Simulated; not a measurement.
# Au-Ti-Ti-Au stack of (100) layers: electron–phonon coupling and resistivity, part 2 of 3

Wanted: the electron–phonon coupling λ, α²F(ω) and the phonon-limited resistivity of Au-Ti-Ti-Au stack of (100) layers, on meshes from cheap to dear.

DFT PBEsol, scalar-relativistic, plane waves, PAW; PAW set soft_1.

So far: Set-up; Rough relaxation; Relaxation.

## (4) Relaxing tightly for phonons

Phonons are second derivatives about the minimum, so the remaining forces must be small: the thresholds are tightened.

Contents of input.yaml:

```yaml
crystal:
  lattice:
    - [2.8722347435, 0.0, 0.0]
    - [0.0, 2.8722347435, 0.0]
    - [0.0, 0.0, 36.1997735946]
  atoms:
    - { symbol: Au, position: [0.0, 0.0, 0.158904183] }
    - { symbol: Ti, position: [0.5, 0.5, 0.2107364415] }
    - { symbol: Ti, position: [0.0, 0.0, 0.264401613] }
    - { symbol: Au, position: [0.5, 0.5, 0.3162338715] }
  periodic: [true, true, false]
kpoints:
  mp_grid: { grid: [10, 10, 1] }
hamiltonian:
  xc: pbesol
  pseudopotentials: { kind: paw, paw: { folder: soft_1 }, xc_functional: pbe }
scf:
  occupations: { method: methfessel_paxton, width: 0.2 }
output:
  forces: true
  stress: true
  eigenvalues: true
relax:
  adjacent_minimum: "off"
  f_tol: 0.001
  max_steps: 60
  cell: { stress_2d_tol: 0.002 }
```

Started as:

```console
$ dft run input.yaml --threads 4 --pin off --max-ram 12288MiB --backend cpu --events-out ev --progress --plain --runs-dir out
```

Numbers of over 12 decimals in the logs are rounded to 6 here.

The log of the run:

```text
[the first part of the log is left out]
  E_aug_tail   = 0.003012  (compensation charges beyond the density's cutoff)
  E_ewald      = 126738.364301
  E_core_change = 0.897823  (= ΣΔE_core)
  E_smearing   = 0.009206  (= −TS)
  E_closure    = -0.000000  (closes the sum)
  Σ components = -30965.831115   (vs F -30965.831115, Δ=0.00e0)
--- Forces (eV/Å), atoms counted from 1 ---
  atom   1  Au    -0.00000000     0.00000000    -0.00016758
  atom   2  Ti     0.00000000     0.00000000    -0.00000037
[...]
0.000000      -0.000943       0.000000
        0.000000       0.000000       0.000000
  P = ½ c Tr σ = -0.0009 N/m
--- Band table (eV; the first three rows and the last of 21) ---
[...]
--- Relaxed structure (5 steps of the walk, 4 accepted, 1 SCFs on fresh bases) ---
[...]
cell:  # Å, volume = 298.2430 Å³
    - [2.870332, 0, 0.0]
    - [0, 2.870332, 0.0]
    - [0.0, 0.0, 36.1997735946]
  atoms:
    - { symbol: Au, position: [0, 0, 0.158817] }
    - { symbol: Ti, position: [0.5, 0.5, 0.210697] }
    - { symbol: Ti, position: [0, 0, 0.264441] }
    - { symbol: Au, position: [0.5, 0.5, 0.316321] }
```

The job ended after 25 s (4 threads of Arm Neoverse V2, shared host; peak memory 0.74 GiB; 96 s of CPU time).

Little changed from the start: no atom moved by 0.005 Å and no cell edge by 0.1 %.

## (5) Lattice stability: q 2×2×1, k 6×6×1

Before any scattering is computed, the phonons show whether the structure is a minimum.

input.yaml, the sections that differ from step 4:

```yaml
crystal:
  lattice:
    - [2.8703323436, 0.0, 0.0]
    - [0.0, 2.8703323436, 0.0]
    - [0.0, 0.0, 36.1997735946]
  atoms:
    - { symbol: Au, position: [0.0, 0.0, 0.1588172699] }
    - { symbol: Ti, position: [0.5, 0.5, 0.2106972266] }
    - { symbol: Ti, position: [0.0, 0.0, 0.2644408279] }
    - { symbol: Au, position: [0.5, 0.5, 0.3163207846] }
  periodic: [true, true, false]
kpoints:
  mp_grid: { grid: [6, 6, 1] }
output:
  eigenvalues: true
phonons:
  method: dfpt
  qmesh: [2, 2, 1]
  temperatures: { t_max: 1000, t_step: 50 }
  qpath:
    path: [[0.0, 0.0, 0.0], [0.0, 0.5, 0.0], [0.5, 0.5, 0.0], [0.0, 0.0, 0.0]]
    npoints: 10
# hamiltonian, scf: as in step 4
# relax: removed
```

The log of the run:

```text
Warning: crystal.symmetry: narrowed to the stabiliser of the run's FFT grids — unitary ops 16 → 8. A phonons.method: dfpt run fills in the rows of the dynamical matrix that it does not solve by its symmetry operations, which is exact only for operations that map its FFT grids onto themselves: filled in by any other, the frequencies could depend on the order in which like atoms are typed, or, by more than the grids' own error, on where the crystal sits among the grids' points. Excluded: 8 operations. The run can therefore solve more perturbations, solve them on more k-points, or both, and cost more. [rest of the remark cut]
[...]
Crystal: 4 atoms, lattice volume = 298.243 Å³
Basis set: ecut = 420 eV, 5805 PW (Γ), exchange–correlation on 40×40×486 points (8 copies of the dense FFT grid, shifted against one another)
Bands: 38, of which v1, the nominal top of the filled ones, is band 31 counted from 1 (30 counted from 0)
Symmetry: 16 space group operations
k-points: 10 of 36 (irreducible under 8 space group operations)
[...]
SCF iter   1: F=—  HF=-30974.057391 eV  |F-HF|=—  |Δ(HF+E_count)|=         —  Δρ=8.78e-2  dr2=1.39e2  ethr=3.10e-3  ⟨swp⟩=14.4  Hψ=2601  notcnv=0
[...]
SCF iter  14: F=-30965.759573 eV  HF=-30965.759573 eV  |F-HF|=2.44e-10  |Δ(HF+E_count)|=   3.27e-9  S|Δr|=    0.00e0  Δρ=3.82e-8  dr2=3.29e-12  ethr=1.00e-12  ⟨swp⟩=16.7  Hψ=3059  notcnv=0
SCF 1 converged in 14 iterations: F = -30965.759573 eV  dr2 = 3.29e-12
[...]
phonons: the bands overlap, so this run is a metal and interpolates without the dipole-dipole term. If the crystal is really an insulator or semiconductor, its LO-TO splitting is missing
NSCF: frozen V_eff on 10 k-points
WARN: eigensolver did not converge (k=5): 1 band(s) unlocked after 2 eigensolves, warm-restarted (20 sweeps on the last) at ethr=2.62e-12 eV (storage-precision floor; scheduled 1.00e-12 eV) (lowest unlocked band 37, counted from 0; max residual 2.09e-5 eV among the unlocked bands, 2.09e-5 eV over every band; other slots of this pass that fall short are told together in one closing line; warning suppressed until the next SCF loop or pass starts)
[...]
DFPT response loops at q = (0, 0, 0) (fractional): preconditioner auto → none (partly filled bands, converged f_vac=0.737); β = 0.50; Broyden in place of MSR1
[...]
SCF converged after 14 iterations
Stability not checked: this state was not tested for a lower state beside it, because cold or Methfessel-Paxton smearing, or corrected tetrahedra, fill the levels in a way that the test cannot read (fill_not_monotonic; see scf.lower_state_search)
Free energy (F): -30965.759573 eV
[...]
Internal energy: -30965.768812 eV  (E = F + TS)
E sigma→0 (E₀):  -30965.761883 eV
Entropy (-TS):   0.009239 eV (2.310 meV/atom)
Fermi energy:    -4.292155 eV
[...]
--- Band table (eV; the first three rows and the last of 10) ---
  k-point 0: bands = [... 27 lower, -7.2829, -6.9599, -6.1242, -5.8942, -4.3989, -3.2967, -3.0946, -3.0946, ... 3 higher]
  k-point 1: bands = [... 27 lower, -7.6138, -6.5292, -5.7630, -5.5729, -4.1703, -3.8334, -3.2748, -3.0614, ... 3 higher]
  k-point 2: bands = [... 27 lower, -7.9719, -6.0736, -5.4314, -4.8181, -3.9275, -3.7899, -3.7253, -3.1796, ... 3 higher]
  k-point 9: bands = [... 27 lower, -5.7683, -5.4227, -5.4227, -3.4276, -3.4276, -1.7695, -1.7695, -1.6841, ... 3 higher]
--- Phonons (Γ-DFPT): 8 representative perturbations + reference (Σ response iterations 50) ---
  ASR residual: 3.017e-5 → 0.000e0 eV/Å²; symmetrization residual: 1.672e-5 eV/Å²
  The last average, over the group as it would stand without the narrowing to the FFT grids, took up to 1.180e-5 eV/Å² of the zone centre's force constants
  ASR residual per site (eV/Å²): 3.02e-5 2.85e-5 2.66e-5 2.20e-5
  Γ frequencies (cm⁻¹): 0.00 0.00 0.00 46.12 46.12 69.46 129.53 129.53 181.71 211.39 211.39 335.65
--- Phonons (arbitrary-q DFPT): 3 irreducible q on the 2×2×1 mesh ---
  q = [0.0000, 0.0000, 0.0000] (star 1, of the zone-centre solve; hermiticity 2.77e-6, symmetrization 1.28e-12, taken by the last average 9.76e-7): -0.00 -0.00 0.00 46.12 46.12 69.46 129.53 129.53 181.71 211.39 211.39 335.65
  q = [0.0000, -0.5000, 0.0000] (star 2, 12 solved perturbations on 16 of 36 k-point pairs; hermiticity 2.44e-6, symmetrization 2.68e-8, taken by the last average 8.52e-7): 61.54 61.54 66.16 66.16 113.16 113.16 165.23 165.23 227.58 227.58 290.57 290.57
  q = [-0.5000, -0.5000, 0.0000] (star 1, 8 solved perturbations in 104 linear systems a pass and spin channel, the states on 16 of 36 k-point pairs; hermiticity 4.45e-6, symmetrization 4.01e-9, taken by the last average 7.64e-7): 80.10 80.10 113.93 113.93 114.61 114.61 259.89 259.89 286.79 286.79 307.63 307.63
  sum rule: each row above includes the acoustic sum rule's correction from the zone centre's row sums; it moved no ω² by more than (0.40 cm⁻¹)²
  mesh force constants: q→R imaginary residual 1.14e-17; ASR residual 3.017e-5 → 0.000e0 eV/Å²; symmetrization residual 3.553e-15 eV/Å²
  interpolated dispersion: 31 rows × 12 modes
  density of states and harmonic sums: on the 22×22×1 q-mesh, interpolated from the force constants of a 2×2×1 supercell (no non-analytic term)
  largest difference from the sums on the solved wave vectors: F 1.60e-1 eV, S 2.24e-4 and C_V 6.41e-5 eV/K
  zero-point energy: 0.117478 eV/cell   skipped modes (ω ≤ 0): 3   left out of the sums: 5.17e-4 of the cell's modes: C_V's classical limit lies that fraction below 3 k_B per atom; for a crystal, a wire or a layer, F and S can be off by more, and a phonons.interpolated_qmesh denser along its periods is the remedy for the sampling
```

Run time: 3.3 min. Hardware: 4 threads; peak memory 1.2 GiB; 13 min of CPU time.

The column dr2 measures how far the density is from self-consistency, as an energy; F and HF (Harris–Foulkes) agree once it is small.

This step gave:

* zero point energy: 0.1175 eV/cell
* share of imaginary modes in the plain interpolation between solved wavevectors: 0
* highest frequency, solved or plainly interpolated: 335.7 cm⁻¹

Solved on the 2×2×1 mesh alone; all other wavevectors are interpolated. The phonon branches at the labelled points (cm⁻¹):

| point | branch 1 | branch 2 | branch 3 | branch 4 | branch 9 | branch 10 | branch 11 | branch 12 |
| --- | --- | --- | --- | --- | --- | --- | --- | --- |
| Γ | 0 | 0 | 0 | 46 | 182 | 211 | 211 | 336 |
| halfway | 46 | 50 | 54 | 58 | 198 | 210 | 261 | 306 |
| X | 62 | 62 | 66 | 66 | 228 | 228 | 291 | 291 |
| halfway | 73 | 73 | 92 | 92 | 246 | 246 | 296 | 296 |
| M | 80 | 80 | 114 | 114 | 287 | 287 | 308 | 308 |
| halfway | 63 | 64 | 88 | 88 | 226 | 254 | 259 | 291 |
| Γ | 0 | 0 | 0 | 46 | 182 | 211 | 211 | 336 |

Among the solved wavevectors the lowest mode, translations apart, is 46.1 cm⁻¹, so these are real on this k mesh.

## (6) Coupling and resistivity: q 2×2×1, k 6×6×1, scattering 8×8×1

A first run on coarse meshes.

Edit input.yaml of step 5 so:

```diff
@@ -27 +27,6 @@
     npoints: 10
+  electrical_resistivity:
+    mesh: [8, 8, 1]
+    temperatures: [20.0, 50.0, 77.0, 100.0, 150.0, 200.0, 300.0, 400.0, 600.0, 800.0]
+  superconductivity: { mesh: [8, 8, 1], eliashberg_equations: false }
+  electron_occupations: "off"
```

The log of the run:

```text
[...]
Crystal: 4 atoms, lattice volume = 298.243 Å³
Basis set: ecut = 420 eV, 5805 PW (Γ), exchange–correlation on 40×40×486 points (8 copies of the dense FFT grid, shifted against one another)
Bands: 38, of which v1, the nominal top of the filled ones, is band 31 counted from 1 (30 counted from 0)
Symmetry: 16 space group operations
k-points: 10 of 36 (irreducible under 8 space group operations)
[...]
SCF iter   1: F=—  HF=-30974.057391 eV  |F-HF|=—  |Δ(HF+E_count)|=         —  Δρ=8.78e-2  dr2=1.39e2  ethr=3.10e-3  ⟨swp⟩=14.4  Hψ=2601  notcnv=0
[...]
SCF iter  14: F=-30965.759573 eV  HF=-30965.759573 eV  |F-HF|=2.44e-10  |Δ(HF+E_count)|=   3.27e-9  S|Δr|=    0.00e0  Δρ=3.82e-8  dr2=3.29e-12  ethr=1.00e-12  ⟨swp⟩=16.7  Hψ=3059  notcnv=0
SCF 1 converged in 14 iterations: F = -30965.759573 eV  dr2 = 3.29e-12
[...]
k-points: 10 of 36
SCF iter   1: F=—  HF=-30974.057391 eV  |F-HF|=—  |Δ(HF+E_count)|=         —  Δρ=8.78e-2  dr2=1.39e2  ethr=3.10e-3  ⟨swp⟩=14.4  Hψ=2601  notcnv=0
[...]
SCF iter  14: F=-30965.759573 eV  HF=-30965.759573 eV  |F-HF|=2.18e-10  |Δ(HF+E_count)|=   3.30e-9  S|Δr|=    0.00e0  Δρ=3.80e-8  dr2=3.33e-12  ethr=1.00e-12  ⟨swp⟩=4.2  Hψ=1079  notcnv=0
SCF 2 converged in 14 iterations: F = -30965.759573 eV  dr2 = 3.33e-12
[...]
SCF converged after 14 iterations
[...]
Free energy (F): -30965.759573 eV
[...]
Internal energy: -30965.768812 eV  (E = F + TS)
E sigma→0 (E₀):  -30965.761883 eV
Entropy (-TS):   0.009239 eV (2.310 meV/atom)
Fermi energy:    -4.292155 eV
[...]
--- Band table (eV; the first three rows and the last of 10) ---
  k-point 0: bands = [... 27 lower, -7.2829, -6.9599, -6.1242, -5.8942, -4.3989, -3.2967, -3.0946, -3.0946, ... 3 higher]
  k-point 1: bands = [... 27 lower, -7.6138, -6.5292, -5.7630, -5.5729, -4.1703, -3.8334, -3.2748, -3.0614, ... 3 higher]
  k-point 2: bands = [... 27 lower, -7.9719, -6.0736, -5.4314, -4.8181, -3.9275, -3.7899, -3.7253, -3.1796, ... 3 higher]
  k-point 9: bands = [... 27 lower, -5.7683, -5.4227, -5.4227, -3.4276, -3.4276, -1.7695, -1.7695, -1.6841, ... 3 higher]
[...]
ASR residual: 4.956e-6 → 0.000e0 eV/Å²; symmetrization residual: 1.267e-6 eV/Å²
[...]
ASR residual per site (eV/Å²): 4.96e-6 2.84e-6 2.07e-6 4.75e-6
[...]
--- Phonons (arbitrary-q DFPT): 3 irreducible q on the 2×2×1 mesh ---
[...]
interpolated dispersion: 31 rows × 12 modes
[...]
--- Electrical resistivity: potentials and phonons of a 2×2×1 supercell ---
  scattering by harmonic phonons alone, with no dipole-dipole term; scattering by other electrons, impurities, surfaces and spin disorder is left out, and so is spin–orbit coupling
  the resistivity is that of a variational response, whose dependence on the energy is improved iteratively
  tensors lie in the sheet's plane, the Hall coefficient along its normal; that, the resistivity and the plasma energy are of the whole cell, vacuum included; the cell is 36.200 Å high
  at the Fermi level of each mesh (of a tensor half of its trace):
           mesh   spin    states/(eV spin)  plasma energy (eV)         λ      λ_tr    ħω_log (meV)
          8×8×1                     0.9416              2.6617    0.2118    0.1914          15.718
          4×4×1                     0.9570              3.0176    0.1720    0.1720          15.996
  resistivity on the deck's mesh, µΩ·cm:
     T (K)       trace/2  mesh converged            xx            yy            zz    lowest order   relaxation time
     20.00     1.1522e-1              no     1.1522e-1     1.1522e-1      0.0000e0       1.9653e-1         1.1507e-1
     50.00      1.6111e0              no      1.6111e0      1.6111e0      0.0000e0        1.9110e0          1.5544e0
     77.00      3.9261e0              no      3.9261e0      3.9261e0      0.0000e0        4.4358e0          3.7633e0
    100.00      6.3934e0              no      6.3934e0      6.3934e0      0.0000e0        7.0230e0          6.0995e0
    150.00      1.2291e1              no      1.2291e1      1.2291e1      0.0000e0        1.3053e1          1.1696e1
    200.00      1.8140e1              no      1.8140e1      1.8140e1      0.0000e0        1.9093e1          1.7270e1
    300.00      2.9151e1              no      2.9151e1      2.9151e1      0.0000e0        3.1014e1          2.7791e1
    400.00      3.9497e1              no      3.9497e1      3.9497e1      0.0000e0        4.3185e1          3.7680e1
    600.00      5.8946e1              no      5.8946e1      5.8946e1      0.0000e0        6.9708e1          5.6242e1
    800.00      7.8021e1              no      7.8021e1      7.8021e1      0.0000e0        9.9644e1          7.4427e1
  sheet resistance at 20 K: 0.3183 Ω
  mean free path at 20 K (of a tensor half of its trace): 5756 nm by what each carries, 3839 by the Fermi surface alone
  sheet resistance at 50 K: 4.450 Ω
[...]
sheet resistance at 77 K: 10.85 Ω
[...]
sheet resistance at 100 K: 17.66 Ω
[...]
sheet resistance at 150 K: 33.95 Ω
[...]
sheet resistance at 200 K: 50.11 Ω
[...]
sheet resistance at 300 K: 80.53 Ω
[...]
sheet resistance at 400 K: 109.1 Ω
[...]
sheet resistance at 600 K: 162.8 Ω
[...]
sheet resistance at 800 K: 215.5 Ω
[...]
the resistivity times a path that all electrons share, by the Fermi surface of the deck's mesh alone (half of the trace): 4.424e-15 Ω·m²
  not converged in the mesh (λ; λ_tr; the resistivity at 20 K by 22.09 %; the resistivity at 50 K by 14.27 %; the resistivity at 77 K by 15.99 %; the resistivity at 100 K by 17.92 %; the resistivity at 150 K by 20.57 %; the resistivity at 200 K by 21.39 %; the resistivity at 300 K by 20.24 %; the resistivity at 400 K by 17.75 %; the resistivity at 600 K by 14.47 %; the resistivity at 800 K by 11.33 %): between neighb [...]
  vibrations of 4 cells: unjudged by the run; compare a larger repeat
  the changes of the potential over all sites missed a rigid shift's by 0.74 % (the site terms' by 0.02 %)
  between the force constants' wavevectors the phonons are obtained by Fourier interpolation alone: phonons.electron_occupations is off
--- Superconductivity: potentials and phonons of a 2×2×1 supercell ---
  pairing by harmonic phonons, in the closed forms alone; spin fluctuations are left out, and so is spin–orbit coupling
           mesh         λ    ħω_log (meV)  μ* declared at (meV)
          8×8×1    0.2118          15.718               22.453
          4×4×1    0.1720          15.996               22.061
  λ by the species' shares of the modes' patterns: Au 0.0969, Ti 0.1150
  transition temperature on the deck's mesh (K), isotropic and anisotropic, restricted to the Fermi surface (FSR) and over the full bandwidth (FBW), and the last with the density of states resolved in a narrower window:
        μ*   McMillan   Allen–Dynes      iso. FSR      iso. FBW    aniso. FSR    aniso. FBW  narrow window
      0.08      0.005         0.005             -             -             -             -              -
      0.10      0.000         0.000             -             -             -             -              -
      0.12      0.000         0.000             -             -             -             -              -
      0.13      0.000         0.000             -             -             -             -              -
      0.14      0.000         0.000             -             -             -             -              -
      0.16      0.000         0.000             -             -             -             -              -
      0.20          -             -             -             -             -             -              -
  not judged without the Eliashberg equations: between neighbouring meshes, the two finest first, λ moves by 18.80 %
  vibrations of 4 cells: unjudged by the run; compare a larger repeat
[...]
```

The job ended after 3 min (4 threads; peak memory 2.1 GiB; 12 min of CPU time).

This step gave:

```yaml
cell_height: 36.2 Å
sheet_resistance_300k: 80.53 Ω/square, mean in the plane
resistivity_at_300_k: 29.15 μΩ cm, mean of the axes, of the whole cell with its vacuum
coupling_constant_lambda: 0.2118
density_of_states_at_the_fermi_level: 0.9416 states/eV a spin and cell
log_mean_phonon_energy_omega_log: 15.72 meV
transport_coupling_constant_lambda_tr: 0.1914, 0.1914, 0 (xx, yy, zz)
drude_plasma_energy: 2.662, 2.662, 0 eV (xx, yy, zz), of the whole cell with its vacuum
second_moment_phonon_energy_omega: 22.45 meV
```

The Eliashberg function α²F has structure finer than the step of the table below, so its rows give means over 2 meV, whole bins alone (the curve runs from 0.163 to 41.5 meV). Peaks (meV: height): α²F 8.3: 0.118, 13.8: 0.0886, 26.2: 0.135, 35.9: 0.438; α²F tr 8.3: 0.0689, 13.8: 0.102, 22.3: 0.0981, 26.2: 0.125, 35.9: 0.315.

Table of Eliashberg function α²F by phonon energy; means over each step:

| phonon energy (meV) | α²F | α²F tr |
| --- | --- | --- |
| 2 | 5.5e-4 | 6.0e-4 |
| 4 | 0.00297 | 0.00295 |
| 6 | 0.0410 | 0.0256 |
| 8 | 0.0843 | 0.0556 |
| 10 | 0.0236 | 0.0297 |
| 12 | 0.0211 | 0.0329 |
| 14 | 0.0353 | 0.0436 |
| 16 | 0.00106 | 8.1e-4 |
| 18 | 0.0120 | 0.0132 |
| 20 | 0.0395 | 0.0367 |
| 22 | 0.0492 | 0.0623 |
| 24 | 0.0499 | 0.0583 |
| 26 | 0.0980 | 0.0932 |
| 28 | 0.0900 | 0.0847 |
| 30 | 0.0958 | 0.0891 |
| 32 | 0.0710 | 0.0742 |
| 34 | 0.0597 | 0.0633 |
| 36 | 0.217 | 0.167 |
| 38 | 0.0268 | 0.0207 |
| 40 | 0.0104 | 0.00316 |

Of the whole cell with its vacuum, so only the sheet resistance is a property of the layer; the means are those of the plane. Resistivity, by row:

| T (K) | ρ_xx (μΩ cm) | ρ_yy | ρ_zz | ρ by Ziman's lowest order, mean | ρ by relaxation times, mean | within 2 % of the coarser mesh |
| --- | --- | --- | --- | --- | --- | --- |
| 20 | 0.1152 | 0.1152 | - | 0.1965 | 0.1151 | no |
| 50 | 1.611 | 1.611 | - | 1.911 | 1.554 | no |
| 77 | 3.926 | 3.926 | - | 4.436 | 3.763 | no |
| 100 | 6.393 | 6.393 | - | 7.023 | 6.1 | no |
| 150 | 12.29 | 12.29 | - | 13.05 | 11.7 | no |
| 200 | 18.14 | 18.14 | - | 19.09 | 17.27 | no |
| 300 | 29.15 | 29.15 | - | 31.01 | 27.79 | no |
| 400 | 39.5 | 39.5 | - | 43.18 | 37.68 | no |
| 600 | 58.95 | 58.95 | - | 69.71 | 56.24 | no |
| 800 | 78.02 | 78.02 | - | 99.64 | 74.43 | no |

Some states were left unconverged by the eigensolver. By its own test the run is not converged in the mesh. λ = 0.212 and 80.5 Ω per square at 300 K. The run's own test puts 20 % between its two finest meshes on the component of the resistivity at 300 K that moves most, so it is not converged. By the run's own test λ moves by 19 % between its two finest scattering meshes.

[end of part 2 of 3]

[Logs are printed without paths, hosts, clocks, repeated set-up lines and the standing remarks that a program may print on its own settings, such as how far it seeks lower states.]

[Hosts, paths, dates, database ids (printed as entryN), source tags and the programs' standing remarks are cut or masked in the printed files.]
